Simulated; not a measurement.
# Slab bands of 1 layer of Pb on Cu(111), part 2 of 3

Aim: the slab bands of 1 layer of Pb on Cu(111), with their weight on the outer layers.

Plane-wave DFT, LDA, built-in PAW (the session's first sound run).

So far, work function, upper face (eV): step 2 (relaxing the slab) 3.34.

## 3. Bands and layer weights

Projections on the atoms tell how each level spreads over the atomic layers. In a slab this thin or layered, weight on the outer layers doesn't make a level a surface state.

The input, input.yaml:

```yaml
crystal:
  lattice:
    - [2.5526554801, 0.0, 0.0]
    - [1.27632774, 2.2106644929, 0.0]
    - [0.0, 0.0, 34.6738757742]
  atoms:
    - { symbol: Cu, position: [0.3333333333, 0.3333333333, 0.2660888025] }
    - { symbol: Cu, position: [0.6666666667, 0.6666666667, 0.3227058039] }
    - { symbol: Cu, position: [0.0, 0.0, 0.3797807038] }
    - { symbol: Cu, position: [0.3333333333, 0.3333333333, 0.4398903519] }
    - { symbol: Cu, position: [0.6666666667, 0.6666666667, 0.5] }
    - { symbol: Cu, position: [0.0, 0.0, 0.5601096481] }
    - { symbol: Cu, position: [0.3333333333, 0.3333333333, 0.6173569972] }
    - { symbol: Cu, position: [0.6666666667, 0.6666666667, 0.6745788507] }
    - { symbol: Pb, position: [0.0, 0.0, 0.7488845802] }
kpoints:
  mp_grid: { grid: [18, 18, 1] }
  band_path:
    path: [[0, 0, 0], [0.5, 0, 0], [0.66666667, 0.33333333, 0], [0, 0, 0]]
    npoints: 24
hamiltonian:
  xc: lda
scf:
  occupations: { method: fermi_dirac, width: 0.05 }
  convergence: { dr2_threshold: 1.0e-09 }
efield:
  axis: 3
  dipole_correction: true
  ramp_position: 0.97
  ramp_width: 0.06
output:
  fatbands: true
  dos: { projected: true, e_range: [-8, 5] }
  write_potential: true
  write_density: true
  volumetric_format: npy
  elf: true
```

Command:

```
$ dft run input.yaml --threads 4 --pin off --max-ram 12288MiB --backend cpu --events-out ev --progress --plain --runs-dir out
```

Numbers of over 12 decimals in the logs are rounded to 6 here.

What it wrote:

```text
[...]
Crystal: 9 atoms, lattice volume = 195.667 Å³
Basis set: ecut = 420 eV, 3901 PW (Γ)
Bands: 100, of which v1, the nominal top of the filled ones, is band 83 counted from 1 (82 counted from 0)
Symmetry: 6 space group operations
[...]
k-points: 37 of 324 (time reversal used)
[...]
SCF iter   1: F=—  HF=-64043.298234 eV  |F-HF|=—  |Δ(HF+E_count)|=         —  Δρ=1.96e-2  dr2=4.80e0  ethr=1.77e-3  p=0.073 e·Å  D=6.73e-2 V/Å  ΔV_dip=-2.33 eV  dr2_dipole=3.32e0  V_vac-E_F(+/−)=2.78/5.12 eV  ⟨swp⟩=8.6  Hψ=17258  notcnv=0  defer=139
[...]
SCF iter  15: F=-64043.134877 eV  HF=-64043.134877 eV  |F-HF|=5.82e-11  |Δ(HF+E_count)|=   3.81e-9  Δρ=3.69e-7  dr2=3.13e-10  ethr=1.00e-12  p=0.055 e·Å  D=5.12e-2 V/Å  ΔV_dip=-1.77 eV  dr2_dipole=5.54e-11  V_vac-E_F(+/−)=3.34/5.11 eV  ⟨swp⟩=14.4  Hψ=17952  notcnv=0
SCF 1 converged in 15 iterations: F = -64043.134877 eV  dr2 = 3.13e-10
[...]
NSCF: frozen V_eff on 73 k-points
efield: sawtooth ramp at fractional position 0.9700 (kept from the solve that this one continues, or follows in the run), width 0.0600; the density the first Hamiltonian is built on has a dipole p = 0.055 e·Å; the dipole correction subtracts the counter field D = 5.12e-2 V/Å, which shifts the + side's vacuum level by -1.77 eV against the − side's; the planar-averaged density in the ramp window peaks in size at 2.2e-5 e/Å³
[...]
SCF converged after 15 iterations
Free energy (F): -64043.134877 eV
[...]
Internal energy: -64043.106028 eV  (E = F + TS)
E sigma→0 (E₀):  -64043.120453 eV
Entropy (-TS):   -0.028849 eV (-3.205 meV/atom)
Fermi energy:    8.059463 eV
Dipole field:    D = 0.051184 V/Å  (p = 0.055347 e·Å, saw-weighted, corrected)
Work function:   Φ+ = 3.3399 eV   Φ− = 5.1146 eV
[...]
--- Band table (eV; the first three rows and the last of 37) ---
  k-point 0: bands = [... 79 lower, 6.1607, 6.1607, 6.2193, 6.3346, 6.3346, 6.4530, 6.4530, 7.6288, ... 13 higher]
  k-point 1: bands = [... 79 lower, 6.0516, 6.1642, 6.2442, 6.3376, 6.3822, 6.4556, 6.8282, 7.9078, ... 13 higher]
  k-point 2: bands = [... 79 lower, 6.0305, 6.1733, 6.2893, 6.3457, 6.4630, 6.6992, 7.3993, 8.5111, ... 13 higher]
  k-point 36: bands = [... 79 lower, 6.4169, 10.8174, 11.2128, 11.2547, 11.3731, 11.3886, 11.3896, 11.6634, ... 13 higher]
```

The job ended after 84 s (4 threads of Arm Neoverse V2, shared host; peak memory 1.4 GiB).

This step gave:

```
energy at zero smearing        : -64043.1205 eV
work function, upper face      : 3.340 eV
work function, lower face      : 5.115 eV
dipole along the normal        : 0.05535 e·Å
step between the vacuum levels : -1.775 eV
```

The density of states has structure finer than the step of the table below, so its rows give means over 0.25 eV, whole bins alone (the curve runs from -8 to 2 eV). Peaks (eV: height): -3.240: 33.2, -2.980: 35.1, -2.850: 32.2, -2.300: 38.2, -1.910: 32.1, -1.780: 37.4, -1.680: 38.0.

Density of states against energy, zero at the Fermi level; means over each step:

energy (eV), density of states (states/eV a cell) and a bar:
```
    -7.75        1.2 
    -7.50        1.2 
    -7.25        1.2 
    -7.00        1.5 
    -6.75        1.6 
    -6.50        1.6 
    -6.25        1.9 #
    -6.00        2.2 #
    -5.75        2.8 ##
    -5.50        3.8 ##
    -5.25        5.1 ####
    -5.00        8.4 #######
    -4.75        9.8 ########
    -4.50       14.8 #############
    -4.25       17.8 ################
    -4.00       14.5 #############
    -3.75       17.9 ################
    -3.50       22.2 ####################
    -3.25       27.0 ########################
    -3.00       29.5 ###########################
    -2.75       26.7 ########################
    -2.50       24.2 ######################
    -2.25       27.9 #########################
    -2.00       27.4 #########################
    -1.75       33.0 ##############################
    -1.50       15.6 ##############
    -1.25        3.9 ###
    -1.00        3.4 ##
    -0.75        3.3 ##
    -0.50        2.8 ##
    -0.25        2.8 ##
     0.00        3.1 ##
     0.25        2.7 #
     0.50        2.8 ##
     0.75        2.5 #
     1.00        2.8 #
     1.25        2.3 #
     1.50        2.6 #
     1.75        2.8 ##
```

Projected DOS per atom over height of the atomic layer and energy from the Fermi level. Layers: Cu Cu Cu Cu Cu Cu Cu Cu Pb from below.

Ten even steps from '_' (0.06 states/eV) to '@' (4.80 states/eV), each cell a mean:
```
__________________
__________________
__________________
__________________
__________________
__________________
__________________
==----::--::..____
@@######%%%%%%==__
##==**********##__
@@++++******==**__
==**##****####@@__
--==========--++__
::==--======--==__
..==--::::--==--__
__::........::..__
____________..____
__________________
__________________
__________________
__________________
__________________
```
Columns: height of the atomic layer (Å) from 9.23 to 26.0 (not evenly spaced); rows upwards: energy from the Fermi level (eV) from -7.96 to 1.95.

Shares of the projected weight; 9 atomic layers. Electronic bands along the path, in eV, zero at the Fermi level:

| point | band 80 | band 81 | band 82 | band 83 | band 84 | band 85 | band 86 | band 87 |
| --- | --- | --- | --- | --- | --- | --- | --- | --- |
| Γ | -1.90 | -1.90 | -1.84 | -1.72 | -1.72 | -1.61 | -1.61 | -0.43 |
| halfway | -1.86 | -1.69 | -1.64 | -1.57 | -1.04 | -0.20 | 0.95 | 2.33 |
| M | -0.90 | -0.37 | 0.15 | 0.57 | 0.90 | 1.13 | 1.30 | 1.47 |
| halfway | 0.66 | 0.91 | 1.15 | 1.43 | 1.71 | 2.05 | 2.44 | 2.78 |
| K | -1.64 | 2.76 | 3.15 | 3.20 | 3.31 | 3.33 | 3.33 | 3.60 |
| halfway | -1.74 | -1.70 | -1.66 | -1.27 | -0.61 | 0.31 | 1.53 | 2.94 |
| Γ | -1.90 | -1.90 | -1.84 | -1.72 | -1.72 | -1.61 | -1.61 | -0.43 |

Of the projections kept (top two layers, bottom two layers, interior), the largest for each band there; the rest of the weight can lie on other orbitals:

| point | band 80 | band 81 | band 82 | band 83 | band 84 | band 85 | band 86 | band 87 |
| --- | --- | --- | --- | --- | --- | --- | --- | --- |
| Γ | interior 0.75 | interior 0.75 | bottom two layers 0.41 | interior 0.79 | interior 0.79 | bottom two layers 0.65 | bottom two layers 0.65 | bottom two layers 0.61 |
| M | top two layers 0.55 | interior 0.53 | interior 0.65 | interior 0.68 | interior 0.62 | interior 0.65 | interior 0.71 | bottom two layers 0.69 |
| K | top two layers 0.72 | top two layers 0.82 | interior 0.59 | interior 0.80 | interior 0.95 | interior 0.72 | bottom two layers 0.62 | interior 0.77 |
| Γ | interior 0.75 | interior 0.75 | bottom two layers 0.41 | interior 0.79 | interior 0.79 | bottom two layers 0.65 | bottom two layers 0.65 | bottom two layers 0.61 |

Surface states, by row:

| point | level (eV from the Fermi level) | share on the top two layers | share on the bottom two layers |
| --- | --- | --- | --- |
| Γ | -2.986 | 0.04876 | 0.7418 |
| Γ | -2.808 | 2.70e-4 | 0.7991 |
| Γ | -2.808 | 2.70e-4 | 0.7991 |
| K | -2.841 | 1.11e-5 | 0.9801 |
| K | -2.793 | 1.83e-4 | 0.9929 |
| K | -2.112 | 5.35e-4 | 0.906 |
| K | -1.643 | 0.7244 | 0.03621 |
| M | -1.852 | 0.8924 | 0.01435 |
| M | -1.394 | 2.10e-5 | 0.977 |
| M | -0.8985 | 0.5517 | 0.2967 |

Valence density in the ca plane at fractional y = 0.000, with atoms of Cu and Pb within 0.2 Å of it. It is the smooth field of the valence electrons, not physical close to the nuclei.

Ten steps, logarithmic in the rise over the least value, from '0' (0 e/Å³) to '9' (49 e/Å³), each cell a mean:
```
00000148862000000000000135642100000000000000
01110124531011100011000124432000000000000000
11211011110112110112100012221000000000000000
12221000000112211122100011110000000000000000
11211001110112211122100011211000000000000000
01110013321011100111100123331000000000000000
00000137751000000000000135542100000000000000
00000149972000000000000145653100000000000000
```
Columns run along c (16.0 Å, from fractional 0.48 to 0.94 of the cell), rows up along a (2.6 Å). Atoms in or near the plane, at fractional coordinates: Cu at (0.56, 0.00), Pb at (0.75, 0.00).

Electrostatic potential energy in the ca plane at fractional y = 0.000, with atoms of Cu and Pb within 0.2 Å of it. With pseudopotentials it is smooth inside the atoms' cores, unlike the true potential.

Ten even steps from '0' (-36 eV) to '9' (12 eV), each cell a mean:
```
99999820006999999999998501202799999999999999
98889852137988899988899720004899999999999999
87678987689976689866799863247899999999999999
85458999999864578744689887678999999999999999
86468998889865589855789875468999999999999999
98789973358987899877899740016899999999999999
99999830016999999999998611103799999999999999
99999710005999999999998502411799999999999999
```
Columns run along c (16.0 Å, from fractional 0.48 to 0.94 of the cell; values clipped at the 3rd and 97th percentile), rows up along a (2.6 Å). Atoms in or near the plane, at fractional coordinates: Cu at (0.56, 0.00), Pb at (0.75, 0.00).

ELF in the ca plane at fractional y = 0.000, with atoms of Cu and Pb within 0.2 Å of it. It is the smooth field of the valence electrons, not physical close to the nuclei.

Values, 5 rows by 16 columns, each cell a mean:
```
0.21 0.23 0.33 0.32 0.24 0.21 0.23 0.25 0.33 0.11 0.41 0.34 0.04 0.00 0.00 0.00
0.18 0.19 0.19 0.20 0.19 0.19 0.19 0.18 0.28 0.34 0.37 0.18 0.02 0.00 0.00 0.00
0.18 0.18 0.22 0.22 0.18 0.19 0.19 0.18 0.25 0.32 0.30 0.11 0.01 0.00 0.00 0.00
0.18 0.20 0.21 0.21 0.20 0.19 0.20 0.20 0.31 0.28 0.41 0.24 0.03 0.00 0.00 0.00
0.23 0.25 0.42 0.41 0.26 0.23 0.25 0.28 0.33 0.05 0.40 0.38 0.04 0.00 0.00 0.00
```
Columns run along c (16.0 Å, from fractional 0.48 to 0.94 of the cell), rows up along a (2.6 Å). Atoms in or near the plane, at fractional coordinates: Cu at (0.56, 0.00), Pb at (0.75, 0.00).

The work function of the upper face is 3.34 eV.

## 4. With spin-orbit coupling

This step: plane-wave DFT, PBE, fully relativistic PAW with spin-orbit coupling.

Heavy atoms split their bands by spin-orbit coupling, so the bands are run again with fully relativistic files.

input.yaml, the sections that differ from step 3:

```yaml
hamiltonian:
  xc: pbe
  pseudopotentials: { kind: paw_fr }
magnetization:
  noncollinear: true
  spin_orbit: true
scf:
  occupations: { method: fermi_dirac, width: 0.05 }
  convergence: { dr2_threshold: 1.0e-08 }
output:
  fatbands: true
  write_potential: true
  write_density: true
  volumetric_format: npy
kpoints:
  mp_grid: { grid: [18, 18, 1] }
  band_path:
    path: [[0, 0, 0], [0.5, 0, 0], [0.66666667, 0.33333333, 0], [0, 0, 0]]
    npoints: 14
# crystal, efield: as in step 3
```

What it wrote:

```text
[...]
non-collinear run that drives no moment, with spin-orbit: no starting moment large enough to seed its density (crystal.atoms[].spin), no starting occupations that ask for one, no magnetisation constraint and no magnetic field, so the semilocal B_xc is pinned to zero
Crystal: 9 atoms, lattice volume = 195.667 Å³
Basis set: ecut = 420 eV, 3901 PW (Γ)
Bands: 200, of which v1, the nominal top of the filled ones, is band 166 counted from 1 (165 counted from 0)
Symmetry: 6 space group operations + 6 with time reversal
[...]
k-points: 37 of 324 (time reversal used)
Projection manifold: j_resolved (fully-relativistic pseudo-atomic orbitals)
[...]
SCF iter   1: F=—  HF=-64951.480712 eV  |F-HF|=—  |Δ(HF+E_count)|=         —  Δρ=1.83e-1  dr2=4.34e1  dr2_m=0.00e0 (ungated)  ethr=3.10e-3  |M|=0.00e0 ∫|m|=0.00e0 μB  |m|>n=0.0e0 m-floor=0.0e0 τ_xc=0.0e0  β_m=1.00  p=-0.000 e·Å  D=-2.23e-6 V/Å  ΔV_dip=0.00 eV  dr2_dipole=1.53e0  V_vac-E_F(+/−)=4.40/4.40 eV  ⟨swp⟩=12.4  Hψ=46302  notcnv=0  defer=543
[...]
spin=Noncollinear: LDOS preconditioning applied to the charge; magnetization (m_x, m_y, m_z) channels mix plain (no charge-response kernel on spin).
SCF iter   2: F=—  HF=-64995.536694 eV  |F-HF|=—  |Δ(HF+E_count)|=    4.41e1  Δρ=3.60e-1  dr2=2.40e2  dr2_m=0.00e0 (ungated)  ethr=3.10e-3  |M|=0.00e0 ∫|m|=0.00e0 μB  |m|>n=0.0e0 m-floor=0.0e0 τ_xc=0.0e0  β_m=0.47  p=0.076 e·Å  D=7.02e-2 V/Å  ΔV_dip=-2.43 eV  dr2_dipole=5.44e1  V_vac-E_F(+/−)=0.49/2.93 eV  ⟨swp⟩=4.4  Hψ=19427  notcnv=0  defer=854  recentre
[...]
SCF iter  17: F=-64944.145064 eV  HF=-64944.145064 eV  |F-HF|=5.38e-10  |Δ(HF+E_count)|=   3.10e-9  Δρ=6.93e-7  dr2=2.80e-9  dr2_m=0.00e0 (ungated)  ethr=6.02e-12  |M|=0.00e0 ∫|m|=0.00e0 μB  |m|>n=0.0e0 m-floor=0.0e0 τ_xc=0.0e0  p=0.053 e·Å  D=4.94e-2 V/Å  ΔV_dip=-1.71 eV  dr2_dipole=1.07e-9  V_vac-E_F(+/−)=3.05/4.76 eV  ⟨swp⟩=15.1  Hψ=38455  notcnv=0
SCF 1 converged in 17 iterations: F = -64944.145064 eV  dr2 = 2.80e-9
[...]
SCF converged after 17 iterations
Magnetization: |M| = 0.0000 μB,  M = (+0.0000, +0.0000, +0.0000) μB
Absolute magnetization: 0.0000 μB (∫|m|)
  site 0: m = (+0.0000, +0.0000, +0.0000) μB, |m| = 0.0000 μB  (R = 1.01 Å)
  site 1: m = (+0.0000, +0.0000, +0.0000) μB, |m| = 0.0000 μB  (R = 1.01 Å)
  site 2: m = (+0.0000, +0.0000, +0.0000) μB, |m| = 0.0000 μB  (R = 1.02 Å)
  site 3: m = (+0.0000, +0.0000, +0.0000) μB, |m| = 0.0000 μB  (R = 1.05 Å)
  site 4: m = (+0.0000, +0.0000, +0.0000) μB, |m| = 0.0000 μB  (R = 1.05 Å)
  site 5: m = (+0.0000, +0.0000, +0.0000) μB, |m| = 0.0000 μB  (R = 1.02 Å)
  site 6: m = (+0.0000, +0.0000, +0.0000) μB, |m| = 0.0000 μB  (R = 1.02 Å)
  site 7: m = (+0.0000, +0.0000, +0.0000) μB, |m| = 0.0000 μB  (R = 1.02 Å)
  site 8: m = (+0.0000, +0.0000, +0.0000) μB, |m| = 0.0000 μB  (R = 1.05 Å)
Free energy (F): -64944.145064 eV
[...]
Internal energy: -64944.115865 eV  (E = F + TS)
E sigma→0 (E₀):  -64944.130464 eV
Entropy (-TS):   -0.029199 eV (-3.244 meV/atom)
Fermi energy:    8.432451 eV
Dipole field:    D = 0.049372 V/Å  (p = 0.053387 e·Å, saw-weighted, corrected)
Work function:   Φ+ = 3.0487 eV   Φ− = 4.7606 eV
[...]
--- Band table (eV; the first three rows and the last of 37) ---
  k-point 0: bands = [... 162 lower, 6.6199, 6.6199, 6.6908, 6.6908, 6.7863, 6.7863, 6.8049, 6.8049, ... 30 higher]
  k-point 1: bands = [... 162 lower, 6.6231, 6.6523, 6.7323, 6.7367, 6.7766, 6.7960, 6.8580, 6.8708, ... 30 higher]
  k-point 2: bands = [... 162 lower, 6.6839, 6.6943, 6.7469, 6.7544, 6.8576, 6.8627, 7.0953, 7.1053, ... 30 higher]
  k-point 36: bands = [... 162 lower, 11.5919, 11.5922, 11.6299, 11.6304, 11.7440, 11.7473, 11.7594, 11.7599, ... 30 higher]
```

It took 10 min on 4 threads; peak memory 4.7 GiB; 41 min of CPU time.

This step gave:

```yaml
energy_at_zero_smearing: -64944.1305 eV
work_function_upper_face: 3.049 eV
work_function_lower_face: 4.761 eV
dipole_along_the_normal: 0.05339 e·Å
step_between_the_vacuum_levels: -1.712 eV
```

Shares of the projected weight; 9 atomic layers. Electronic bands along the path, in eV, zero at the Fermi level:

| point | band 163 | band 164 | band 165 | band 166 | band 167 | band 168 | band 169 | band 170 |
| --- | --- | --- | --- | --- | --- | --- | --- | --- |
| Γ | -1.81 | -1.81 | -1.74 | -1.74 | -1.65 | -1.65 | -1.63 | -1.63 |
| halfway | -1.61 | -1.60 | -1.54 | -1.54 | -1.02 | -1.02 | -0.20 | -0.18 |
| M | 0.15 | 0.15 | 0.57 | 0.57 | 0.91 | 0.91 | 1.13 | 1.13 |
| halfway | 1.14 | 1.15 | 1.42 | 1.43 | 1.71 | 1.72 | 2.04 | 2.05 |
| K | 3.16 | 3.16 | 3.20 | 3.20 | 3.31 | 3.31 | 3.33 | 3.33 |
| halfway | -1.63 | -1.63 | -1.25 | -1.24 | -0.61 | -0.59 | 0.30 | 0.33 |
| Γ | -1.81 | -1.81 | -1.74 | -1.74 | -1.65 | -1.65 | -1.63 | -1.63 |

Of the projections kept (top two layers, bottom two layers, interior), the largest for each band there; the rest of the weight can lie on other orbitals:

| point | band 163 | band 164 | band 165 | band 166 | band 167 | band 168 | band 169 | band 170 |
| --- | --- | --- | --- | --- | --- | --- | --- | --- |
| Γ | interior 0.76 | interior 0.76 | interior 0.84 | interior 0.84 | interior 0.79 | interior 0.79 | bottom two layers 0.68 | bottom two layers 0.68 |
| M | interior 0.65 | interior 0.65 | interior 0.67 | interior 0.67 | interior 0.62 | interior 0.62 | interior 0.66 | interior 0.66 |
| K | interior 0.60 | interior 0.60 | interior 0.79 | interior 0.78 | interior 0.92 | interior 0.93 | interior 0.48 | interior 0.79 |
| Γ | interior 0.76 | interior 0.76 | interior 0.84 | interior 0.84 | interior 0.79 | interior 0.79 | bottom two layers 0.68 | bottom two layers 0.68 |

Surface states, by row:

| point | level (eV from the Fermi level) | share on the top two layers | share on the bottom two layers |
| --- | --- | --- | --- |
| Γ | -2.887 | 6.10e-5 | 0.8679 |
| Γ | -2.887 | 6.10e-5 | 0.8679 |
| K | -2.989 | 0.8749 | 0.001418 |
| K | -2.929 | 6.12e-4 | 0.9689 |
| K | -2.776 | 0 | 0.9997 |
| K | -2.773 | 5.06e-6 | 0.9819 |
| K | -2.713 | 3.02e-6 | 0.9785 |
| K | -2.469 | 0.8359 | 0 |
| K | -2.122 | 7.72e-4 | 0.8903 |
| K | -2.062 | 3.39e-4 | 0.9393 |
| K | -1.196 | 0.9759 | 2.02e-6 |
| K | -1.147 | 0.9773 | 1.01e-6 |
| M | -1.353 | 5.21e-4 | 0.9179 |
| M | -1.353 | 5.21e-4 | 0.9179 |
| M | -0.9167 | 0.5196 | 0.3234 |
| M | -0.9167 | 0.5196 | 0.3234 |

The work function of the upper face is 3.05 eV.

[end of part 2 of 3]

[Logs are printed without paths, hosts, clocks, repeated set-up lines and the standing remarks that a program may print on its own settings, such as how far it seeks lower states.]

[Hosts, paths, dates, database ids (printed as entryN), source tags and the programs' standing remarks are cut or masked in the printed files.]

[Maps of the electrostatic potential energy from the program leave out the sawtooth potential of an applied field or a dipole correction, so their vacuum need not be flat; planar profiles and work functions include it.]

[The density of states shown here was stored with 400 of the rows of the run's finer table, so its peaks can read low, often by over a quarter, or be missed, and its means over a window can be off by a tenth or more.]
